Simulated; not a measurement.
# From HSE06 to G0W0: Ge2WN4 (MoSi2N4-type monolayer), part 2 of 2

Aim: the quasiparticle gap of Ge2WN4 (MoSi2N4-type monolayer), starting from HSE06.

HSE06, then G0W0 on it, plane waves, PAW. Known limits of the many-body steps: finite bands, screening cutoff and k mesh; no spin-orbit coupling in G0W0; screening cutoff under 40 eV.

So far. Step 2 (HSE06 levels on the mesh and at listed points): Over mesh and listed points the gap is 1.638 eV, from k = Γ to k = (0.333, 0.333, 0.000). The least direct gap found is 2.300 eV, at k = (0.333, 0.333, 0.000). The program's warnings for this run: metallic iterate; xc potential rough in thin density.

In doubt: masses and optical values from hybrid runs of this build are listed as unsure (step 3), which bears on the screening that GW takes from such a start.

### 3. One-shot GW

G0W0 replaces the xc potential by a self-energy built once from the orbitals of the start. Levels are corrected in the window of bands that the input names, at points of the mesh.

This step: G0W0 on HSE06, plane waves, PAW; PAW set soft_1.

Input file input.yaml:

```yaml
crystal:
  lattice:
    - [3.0225679901, 0.0, 0.0]
    - [-1.511283995, 2.6176206641, 0.0]
    - [0.0, 0.0, 38.0]
  atoms:
    - { symbol: W, position: [0.0, 0.0, 0.5] }
    - { symbol: "N", position: [0.3333333333, 0.6666666667, 0.5320268673] }
    - { symbol: "N", position: [0.3333333333, 0.6666666667, 0.4679731327] }
    - { symbol: Ge, position: [0.3333333333, 0.6666666667, 0.5814330809] }
    - { symbol: Ge, position: [0.3333333333, 0.6666666667, 0.4185669191] }
    - { symbol: "N", position: [0.6666666667, 0.3333333333, 0.5976206751] }
    - { symbol: "N", position: [0.6666666667, 0.3333333333, 0.4023793249] }
  periodic: [true, true, false]
kpoints:
  mp_grid: { grid: [6, 6, 1] }
hamiltonian:
  xc: hse06
  pseudopotentials: { kind: paw, paw: { folder: soft_1 } }
scf:
  occupations: { method: fixed }
gw:
  n_empty_bands: 166
  ecut_chi: 39.0
  qp_bands: [v2, c2]
  qp_kpoints: band_edges
  screening: { model: contour_deformation }
```

Run with:

```console
> dft run input.yaml --threads 4 --pin off --max-ram 17510MiB --backend cpu --events-out ev --progress --plain --runs-dir out
```

Numbers of over 12 decimals in the logs are rounded to 6 here.

Output:

```text
[...]
Crystal: 7 atoms, lattice volume = 300.654 Å³
Basis set: ecut = 420 eV, 5767 PW (Γ)
Bands: 38, of which v1, the nominal top of the filled ones, is band 31 counted from 1 (30 counted from 0)
Symmetry: 12 space group operations
[...]
k-points: 7 of 36 (time reversal used)
[...]
SCF iter   9: F=-20513.397706 eV  HF=-20513.397858 eV  |F-HF|=1.52e-4  |Δ(HF+E_count)|=   5.33e-5  Δρ=1.97e-4  dr2=1.74e-4  ethr=6.02e-7  ⟨swp⟩=2.9  Hψ=602  notcnv=0  defer=1
SCF 1 stopped early in 9 iterations: F = -20513.397706 eV  dr2 = 1.74e-4
[...]
Frozen-core exchange: fock
SCF iter   1: F=—  HF=-20515.662456 eV  |F-HF|=—  |Δ(HF+E_count)|=         —  Δρ=5.87e-3  dr2=7.68e-2  ethr=2.80e-6  ⟨swp⟩=10.6  Hψ=1479  notcnv=0
[...]
SCF iter   8: F=-20515.649708 eV  HF=-20515.649708 eV  |F-HF|=2.26e-7  |Δ(HF+E_count)|=   9.63e-6  Δρ=7.76e-6  dr2=8.75e-6  ethr=5.51e-8  ⟨swp⟩=3.0  Hψ=700  notcnv=0
SCF 2 stopped early in 8 iterations: F = -20515.649708 eV  dr2 = 8.75e-6
[...]
hybrid outer 1: dexx = +2.761e-2 eV, tail = 1.54e-4 eV
[...]
Frozen-core exchange: fock
SCF iter   1: F=—  HF=-20515.649634 eV  |F-HF|=—  |Δ(HF+E_count)|=         —  Δρ=3.83e-5  dr2=1.91e-6  ethr=1.24e-6  ⟨swp⟩=4.1  Hψ=627  notcnv=0
[...]
SCF iter   5: F=-20515.649636 eV  HF=-20515.649636 eV  |F-HF|=2.03e-8  |Δ(HF+E_count)|=   9.11e-7  Δρ=3.63e-6  dr2=2.87e-8  ethr=1.83e-11  ⟨swp⟩=6.7  Hψ=1103  notcnv=0  defer=10
SCF 3 converged in 5 iterations: F = -20515.649636 eV  dr2 = 2.87e-8
[...]
NSCF: frozen V_eff on 7 k-points
Exchange-term sweep: 0 of 7 (spin, k) points
Exchange-term sweep: 1 of 7 (spin, k) points
Exchange-term sweep: 2 of 7 (spin, k) points
Exchange-term sweep: 3 of 7 (spin, k) points
Exchange-term sweep: 4 of 7 (spin, k) points
Exchange-term sweep: 5 of 7 (spin, k) points
Exchange-term sweep: 6 of 7 (spin, k) points
Exchange-term sweep: 7 of 7 (spin, k) points
G₀W₀ screening: q 1/7
[... further progress lines ...]
[...]
Free energy (F): -20515.649636 eV
Frozen-core exchange: fock
[...]
Internal energy: -20515.649636 eV  (E = F + TS)
E sigma→0 (E₀):  -20515.649636 eV
Fermi energy:    -5.678548 eV
[...]
--- Band table (eV; the first three rows and the last of 7) ---
  k-point 0: bands = [... 27 lower, -9.0116, -9.0116, -8.3331, -5.6785, -3.0714, -2.9729, -2.0387]
  k-point 1: bands = [... 27 lower, -9.6006, -9.4669, -8.2753, -6.2449, -2.9035, -2.2825, -2.1053]
  k-point 2: bands = [... 27 lower, -9.6453, -9.3090, -8.5317, -7.2348, -2.4018, -2.1814, -1.9916]
  k-point 6: bands = [... 27 lower, -9.5302, -9.1539, -8.9525, -6.3404, -4.0404, -1.2075, -0.2018]
  the weakly bound empty levels are not read free of the cell's end (exact_exchange)
  guard bands above this table: 4 of the run's 38 bands. The solve was not asked for them (output.publish_guard_bands: true or output.eigenvalues: true publishes all)
--- G₀W₀: contour deformation, 6 samples at zero and on the imaginary axis and 2 off it, 36 q-points, 166 empty bands' worth ---
  eigenvalues of the whole cell's RPA ε∞ on this k-mesh (on a slab, of 1 + 4πα/V) = 1.2042, 2.9272, 2.9272; static W/v taken at q = 0 is 0.504424
  gw.qp_kpoints: band_edges: 6 of 7 stored k-points solved, in 1 pass; an edge of the gap read off the rows below is read off those points alone
    valence top: of the k-points left out ik 4 came nearest to being solved in a further pass, in band 31 (counted from 1, as in the quasiparticle table): it holds the edge there only if its correction is more favourable than any solved in that band by at least 1.448 eV; those differ by 0.097 eV
    conduction bottom: of the k-points left out ik 4 came nearest to being solved in a further pass, in band 32 (counted from 1, as in the quasiparticle table): it holds the edge there only if its correction is more favourable than any solved in that band by at least 1.205 eV; those differ by 0.293 eV
    ik  band        ε_KS         Σx   Σc(E_QP)       V_xc       Z   E_QP_lin       E_QP  E_QP is
     0    30     -8.3331   -21.4634     3.2799   -18.6268  0.7935    -7.8886    -7.8898  root
     0    31     -5.6785   -19.9002     1.0339   -19.3973  0.7931    -5.1507    -5.1475  root
     0    32     -3.0714   -12.1742    -3.3486   -16.5064  0.8087    -2.0693    -2.0878  root
     0    33     -2.9729   -11.6680    -3.4508   -16.1407  0.8128    -1.9293    -1.9510  root
     1    30     -8.2753   -21.9262     3.3546   -19.0964  0.7834    -7.7550    -7.7506  root
     1    31     -6.2449   -20.4139     1.5220   -19.4012  0.7855    -5.7391    -5.7356  root
     1    32     -2.9035   -12.8031    -3.3499   -17.1161  0.8012    -1.9210    -1.9404  root
     1    33     -2.2825   -12.2764    -3.8519   -17.0290  0.7997    -1.3635    -1.3818  root
     2    30     -8.5317   -21.8233     3.5025   -18.7847  0.7788    -8.0714    -8.0678  root
     2    31     -7.2348   -19.7198     1.7565   -18.4092  0.7789    -6.7922    -6.7889  root
     2    32     -2.4018   -13.9719    -3.5319   -18.4569  0.7892    -1.4269    -1.4487  root
     2    33     -2.1814   -10.1780    -3.8029   -14.7684  0.8091    -1.3815    -1.3940  root
     3    30     -8.5054   -21.7859     3.6086   -18.6136  0.7773    -8.0724    -8.0691  root
     3    31     -7.1298   -19.5575     1.7397   -18.2515  0.7848    -6.6990    -6.6961  root
     3    32     -2.6980    -9.3500    -3.7098   -13.7704  0.8166    -1.9780    -1.9874  root
     3    33     -2.1897    -9.6202    -3.7198   -14.1630  0.8138    -1.3525    -1.3669  root
     5    30     -8.7100   -21.8336     3.6162   -18.6573  0.7765    -8.2732    -8.2701  root
     5    31     -7.0444   -20.0348     1.5797   -18.9473  0.7822    -6.5559    -6.5522  root
     5    32     -2.8108   -16.4338    -3.2501   -20.6764  0.7803    -1.7952    -1.8184  root
     5    33     -1.4396   -15.2399    -4.1249   -20.2850  0.7724    -0.4959    -0.5194  root
     6    30     -8.9525   -21.4121     3.6376   -18.0709  0.7731    -8.6569    -8.6562  root
     6    31     -6.3404   -20.1124     1.1167   -19.5182  0.7899    -5.8212    -5.8179  root
     6    32     -4.0404   -16.4371    -2.6276   -20.0682  0.7880    -3.0166    -3.0369  root
     6    33     -1.2075   -14.5724    -4.1340   -19.6518  0.7781    -0.2379    -0.2622  root
```

It took 4.3 min on 4 threads of Arm Neoverse V1, shared host; peak memory 6.4 GiB; 16 min of CPU time.

Numbers from this step:

| Property | Result |
| --- | --- |
| bands summed | 197 |
| plane waves in the screening matrix | 189 |
| q-points in the mesh | 36 |
| G0W0 gap over the corrected points | 2.111 eV |
| k of the valence top | 0, 0, 0 |
| k of the conduction bottom | 0.3333, 0.3333, 0 |
| starting gap on the mesh | 1.638 eV |
| Z at the valence top | 0.7931 |
| Z at the conduction bottom | 0.7880 |
| least direct G0W0 gap over the corrected points | 2.781 eV |

Over 6 of 7 irreducible mesh points the G0W0 gap is 2.111 eV, from k = Γ to k = (0.333, 0.333, 0.000). The HSE06 gap of this run on the mesh is 1.638 eV. The two states that bound the G0W0 gap lie that far apart at the start, so the correction of the gap is 2.111 − 1.638 = +0.473 eV. The program's warnings for this run: metallic iterate.

Labels follow the order of the start: v1 is the top filled band, c1 the lowest empty one; levels that stay degenerate share a row, the window can cut a multiplet, doubted levels are not marked in this list, bands outside the window were not corrected, and the list may be a part of the corrected levels. Levels before and after the correction, in eV, zero at the valence-band top of each column:

```tsv
	conduction bottom	valence top
HSE06	1.64	0.00
G0W0	2.11	0.00
```

```tsv
	level	occupation	energy (eV)
HSE06	Γ v2	2	-2.655
HSE06	Γ v1	2	0.000
HSE06	Γ c1	0	2.607
HSE06	Γ c2	0	2.706
HSE06	(0.333 0.333 0) v2	2	-3.274
HSE06	(0.333 0.333 0) v1	2	-0.662
HSE06	(0.333 0.333 0) c1	0	1.638
HSE06	(0.333 0.333 0) c2	0	4.471
G0W0	Γ v2	2	-2.742
G0W0	Γ v1	2	0.000
G0W0	Γ c1	0	3.060
G0W0	Γ c2	0	3.197
G0W0	(0.333 0.333 0) v2	2	-3.509
G0W0	(0.333 0.333 0) v1	2	-0.670
G0W0	(0.333 0.333 0) c1	0	2.111
G0W0	(0.333 0.333 0) c2	0	4.885
```

The parts of the quasiparticle energy for the two states that bound the G0W0 gap, in eV on the run's own scale (QP = start + Σx + Σc − Vxc, with Σc at the quasiparticle energy):

```tsv
edge	k	band	start	Σx	Σc	Vxc	Z	QP
valence top	Γ	31	−5.678	−19.900	1.034	−19.397	0.793	−5.147
conduction bottom	(0.333, 0.333, 0.000)	32	−4.040	−16.437	−2.628	−20.068	0.788	−3.037
```

For a hybrid start, Vxc holds its share of exact exchange.

### 4. Side by side

Each gap is the least one over the points named; times are wall times on shared hosts, not benchmarks. A G0W0 time includes the run's own self-consistent start. Runs with listed points see these and the mesh alone, so an edge that moves elsewhere is missed.

```tsv
level	mesh	files, cutoff	bands summed, screening	points	gap (eV)	valence top	conduction bottom	least direct gap (eV)	time
HSE06	6×6×1	soft_1 PAW, 420 eV	-	mesh and listed points	1.638	Γ	(0.333, 0.333, 0.000)	2.300	1.7 min
G0W0@HSE06	6×6×1	soft_1 PAW, 420 eV	197, 39 eV	6 of 7 irreducible mesh points	2.111	Γ	(0.333, 0.333, 0.000)	2.781	4.3 min
```

### 5. Summary of results

| Item | Value |
| --- | --- |
| HSE06 gap over mesh and listed points | 1.638 eV, from k = Γ to k = (0.333, 0.333, 0.000) |
| G0W0@HSE06 gap over 6 of 7 irreducible mesh points | 2.111 eV, from k = Γ to k = (0.333, 0.333, 0.000) |
| GW settings | 6×6×1 mesh, 166 empty bands, screening to 39 eV, PAW set soft_1 files |
| known limits | finite bands, screening cutoff and k mesh; no spin-orbit coupling in G0W0; screening cutoff under 40 eV |

Over 6 of 7 irreducible mesh points the G0W0 gap is 2.111 eV, from k = Γ to k = (0.333, 0.333, 0.000). The HSE06 gap of this run on the mesh is 1.638 eV. The two states that bound the G0W0 gap lie that far apart at the start, so the correction of the gap is 2.111 − 1.638 = +0.473 eV. The valence state moves by −5.147 − (−5.678) = +0.531 eV and the conduction state by −3.037 − (−4.040) = +1.003 eV, on the run's own scale; how far single levels stand from their limit in bands is not shown. Both edges that HSE06 shows over mesh and listed points lie at k points where levels were corrected. Levels at other points were not corrected, so a lower G0W0 gap elsewhere in the zone is not ruled out. No second run with other bands and screening cutoff is shown, so the distance to the basis limit is not known. On another start, G0W0@PBE runs of this series (6×6×1 mesh, soft_1 PAW; not shown as steps) give 2.003 eV with 89 bands and 19.5 eV, 1.920 eV with 197 bands and 39 eV, 1.882 eV with 388 bands and 65 eV and 1.896 eV with 688 bands and 97.5 eV. G0W0 on other starts in this series, not shown as steps and not all at these settings: 1.920 eV on PBE (6×6×1, soft_1 PAW, 197 bands, 39 eV). Two runs of this series at another level, not shown as steps, test spin-orbit coupling. PBE+SOC against PBE: 1.245 − 1.261 = −0.016 eV, with the same mesh, set of files (read in its fully relativistic form for the spin-orbit run) and cutoff, and both edges at the same k points. What spin-orbit coupling does to the G0W0 levels was not computed, so no sum with the G0W0 gap is formed. For the G0W0 step: the program's warnings for this run: metallic iterate. The G0W0 runs are scalar-relativistic. No pair of G0W0 runs that differ in the mesh alone is shown (6×6×1 is a supercell whose nearest images lie 18 Å apart), so the error from the mesh is not known here. G0W0 is shown with one set of atomic data (soft_1 PAW), so the error from the files is not known here. A screening cutoff under 40 eV is crude: G0W0@HSE06 with 197 bands at 39 eV.

[Paths, hosts, dates, memory and timing lines, banners, echoed tables and standing remarks are left out of the program output.]

[Logs are printed without paths, hosts, clocks, repeated set-up lines and the standing remarks that a program may print on its own settings, such as how far it seeks lower states.]

[Runs of the session that timed out or met a known fault of the program may be left out.]

[Cells called generated may have been cut or substituted from an entry of the Crystallography Open Database or the Materials Project.]

[Hosts, paths, dates, database ids (printed as entryN), source tags and the programs' standing remarks are cut or masked in the printed files.]
